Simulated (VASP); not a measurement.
# Linear-response Hubbard U of the Ir d shell in a free-standing triangular monolayer

## Problem

A calculation that adds a Hubbard term to a density functional needs a value of U for the shell in question. It can be found from the functional itself, by pushing on the shell and watching how far its occupation gives way. The shell here is the d shell of one Ir atom in a hypothetical flat layer, triangular, free-standing, with a spacing of 2.603 Å.

A potential shift α acts on the d shell of one atom in a repeated cell of four. It is positive where it draws electrons in. The occupation n is counted inside the atomic sphere of the PAW data. All occupations were computed with VASP 6.6.1 and the PBE functional.

At α = −0.2, −0.1, 0.0 and 0.1 eV, n is 6.623, 6.748, 6.868 and 6.986 with the density frozen, and 6.795, 6.832, 6.868 and 6.906 with the density relaxed. "Frozen" means that the orbitals respond to α, while the Hartree and exchange-correlation potential keeps its unshifted form. A fifth shift was withheld:

| quantity | symbol | value | unit | origin |
| --- | --- | --- | --- | --- |
| withheld shift, counted positive where it draws electrons in | α^* | 0.2 | eV | setting of the series |

(a) Show how U follows from the two responses dn/dα.

(b) Find the bare (frozen) and the screened (relaxed) response.

(c) Find U and its standard error. Which response governs the error?

(d) Predict both occupations at the withheld shift.

## Curvature of the energy and the part due to interaction

Let E(n) be the lowest energy with the shell held at occupation n. With the shift applied, the system minimises over n

E(n) − αn

The minimum lies where dE/dn = α. Differentiating once more with respect to n gives

d²E/dn² = dα/dn = 1/χ, with χ = dn/dα

Independent electrons also resist a change of n, because their orbitals must rehybridise with those of the neighbours. That part is no interaction. The same argument in the frozen potential gives its curvature as 1/χ₀. What remains is

U = 1/χ − 1/χ₀

The Hubbard correction takes this remainder to be the spurious curvature of the approximate functional. The idea comes from an atom exchanging electrons with a reservoir, where the exact energy is straight between whole numbers of electrons. For a shell strongly mixed with its neighbours it is an assumption.

The result can also be read as feedback. An added charge δn raises the shell's potential by U δn, so that δn = χ₀(α − U δn). Solving for δn/α returns the same formula, and χ/χ₀ is the fraction of the applied shift that survives screening.

## The two responses

For small shifts n = a + bα. Least squares minimises Σ(nᵢ − a − bαᵢ)². Setting the derivative with respect to a to zero gives

a = n̄ − bᾱ

where bars denote means. With u = α − ᾱ and w = n − n̄, the sum becomes Σ(w − bu)², and its derivative with respect to b vanishes at

b = Σuw / Σu² = S_xy / S_xx

For the frozen density:

Frozen density; u = α less its mean, w = n less its mean; the sums of the last two columns are S_xx and S_xy (computed: VASP 6.6.1, plane waves and PAW, linear-response U, PBE):

| row | α (eV) | n | u | w | u² | u·w |
| --- | --- | --- | --- | --- | --- | --- |
| 1 | −0.2 | 6.623 | −0.15 | −0.1833 | 0.022500 | 0.027495 |
| 2 | −0.1 | 6.748 | −0.05 | −0.0583 | 0.002500 | 0.002915 |
| 3 | 0.0 | 6.868 | 0.05 | 0.0617 | 0.002500 | 0.003085 |
| 4 | 0.1 | 6.986 | 0.15 | 0.1797 | 0.022500 | 0.026955 |
| sum | −0.2 | 27.225 |  |  | 0.050000 | 0.060450 |
| mean | −0.05 | 6.8063 |  |  |  |  |

χ₀ = 0.060450 / 0.050000 = 1.21 eV⁻¹

a₀ = 6.8063 − 1.21 × (−0.05) = 6.8668

For the relaxed density:

Relaxed density; u = α less its mean, w = n less its mean; the sums of the last two columns are S_xx and S_xy (computed: VASP 6.6.1, plane waves and PAW, linear-response U, PBE):

| row | α (eV) | n | u | w | u² | u·w |
| --- | --- | --- | --- | --- | --- | --- |
| 1 | −0.2 | 6.795 | −0.15 | −0.0552 | 0.022500 | 0.008280 |
| 2 | −0.1 | 6.832 | −0.05 | −0.0182 | 0.002500 | 0.000910 |
| 3 | 0.0 | 6.868 | 0.05 | 0.0178 | 0.002500 | 0.000890 |
| 4 | 0.1 | 6.906 | 0.15 | 0.0558 | 0.022500 | 0.008370 |
| sum | −0.2 | 27.401 |  |  | 0.050000 | 0.018450 |
| mean | −0.05 | 6.8502 |  |  |  |  |

χ = 0.018450 / 0.050000 = 0.369 eV⁻¹

a = 6.8502 − 0.369 × (−0.05) = 6.8686

The screening ratio is

χ₀/χ = 1.21 / 0.369 = 3.28

so only about 0.3 of the applied shift is left after the electrons have rearranged.

## U and its standard error

U = 1/0.369 − 1/1.21 = 1.88 eV

Small errors in the slopes carry over as

δU = −δχ/χ² + δχ₀/χ₀²

An error in χ therefore counts about eleven times as much as an equal error in χ₀. The frozen points scatter more about their line, but by a smaller factor than this. The screened line therefore governs, and its residuals are needed:

Residuals of the line, n less (intercept + slope × α) (arithmetic):

| α | n | line | residual |
| --- | --- | --- | --- |
| −0.2 | 6.795 | 6.7948 | 0.0002 |
| −0.1 | 6.832 | 6.8317 | 0.0003 |
| 0.0 | 6.868 | 6.8686 | −0.0006 |
| 0.1 | 6.906 | 6.9055 | 0.0005 |

The scatter s is the root of the sum of squared residuals divided by 4 − 2 = 2, since two constants were fitted:

s = 6.1×10⁻⁴

As b = Σun/S_xx, independent errors of size s in n give the slope a standard error s/√S_xx. Hence

σ_U = s / (√S_xx χ²) = 6.1×10⁻⁴ / (√0.050000 × 0.369²) = 0.020 eV

Rounding n to a thousandth contributes an error of roughly 0.0003 per point. That alone would give about half of σ_U, a floor for these four shifts at the printed precision.

## Occupations at the withheld shift

Frozen density:

n₀* = 6.8668 + 1.21 × 0.2 = 7.109

Relaxed density:

n* = 6.8686 + 0.369 × 0.2 = 6.942

Both extrapolate by one step beyond the fitted range.

| quantity | model | reference value | unit | model less reference |
| --- | --- | --- | --- | --- |
| occupation at the withheld shift, frozen density | 7.109 | 7.103 (a) | – | +0.0060 |
| the same, relaxed density | 6.942 | 6.945 (a) | – | −0.0030 |
| U, against the same rule on all five shifts | 1.88 | 1.84 (b) | eV | +0.040 (+2.2 %) |

(a) Full calculation of the withheld shift, by VASP 6.6.1, plane waves and PAW, linear-response U, PBE.

(b) Full calculation: VASP 6.6.1, plane waves and PAW, linear-response U, PBE.

## What the misses say about the Ir layer

The references come from the same program and functional, so they test the straight line and the stability of U, not whether U is right for Ir.

The frozen prediction is too high by 0.0060 and the relaxed one too low by 0.0030. The full calculations show why. From zero shift to 0.2 eV the frozen occupation rises by about 0.01 less than it falls from zero shift to −0.2 eV. The relaxed one rises by about 0.004 more than it falls. Rounding can explain at most 0.002 of either difference, so the two responses bend in opposite directions.

The frozen bend is what one expects when an attractive shift pulls partly filled d states below the Fermi level and leaves fewer to fill; this is argued, not shown. The relaxed bend is small enough that incomplete convergence of the runs could contribute.

The bends also account for the direction in which U moves. If n contains a term cα², the fitted slope gains 2cᾱ, because Σu and Σu³ vanish for evenly spaced shifts. The four shifts have ᾱ = −0.05 eV, which makes χ₀ too large and χ too small. Both errors raise U. The five shifts are centred on zero, so this bias drops out, and their 1.84 eV is the better value for the response at zero shift. The frozen line contributes only about a fifth as much to the change as the relaxed line: its miss is twice as large, but its weight is eleven times smaller.

The standard error of 0.020 eV assumes a straight line and leaves out this bend. For this cell and this definition of the shell, a doubt of about 0.04 eV is more honest.

A larger doubt lies outside the fit. The shift recurs in every periodic image, only two spacings away, and just three other atoms in the cell can supply or take up charge. Only the response of the shifted atom to its own shift was inverted. The full calculations also give the occupations of the other three atoms, and inverting the whole matrix of responses in this cell lowers U by roughly 0.4 eV. A converged U needs that matrix in a larger cell as well. Nor can the value be carried to a code or method that defines the d occupation differently.

Within those limits, the shell's own response gives U = 1.88 eV from four shifts and 1.84 eV from five. The layer screens away more than two thirds of the applied shift. The bare response exceeds one electron per eV, so the shell exchanges charge readily with its surroundings when the potential is frozen. A Hubbard correction built for localised shells should therefore be applied to this layer with caution.

Measured cost of this study's runs, whether or not they are used above (VASP, Ir, 4 atoms, k-mesh 5×5×1, cutoff 350 eV), all on 2 MPI ranks of AMD EPYC 9R45 (Zen 5), shared host:

| run | level | runs | wall time |
| --- | --- | --- | --- |
| SCF | PBE, spin-polarised | 1 | 25 s |
| states at fixed density | PBE+U, spin-polarised | 4 | 5.2 to 6.6 s each |
| SCF | PBE+U, spin-polarised | 4 | 11 to 13 s each |

Each time is that of one step. Some steps read the files of earlier runs, which need not all be listed here.
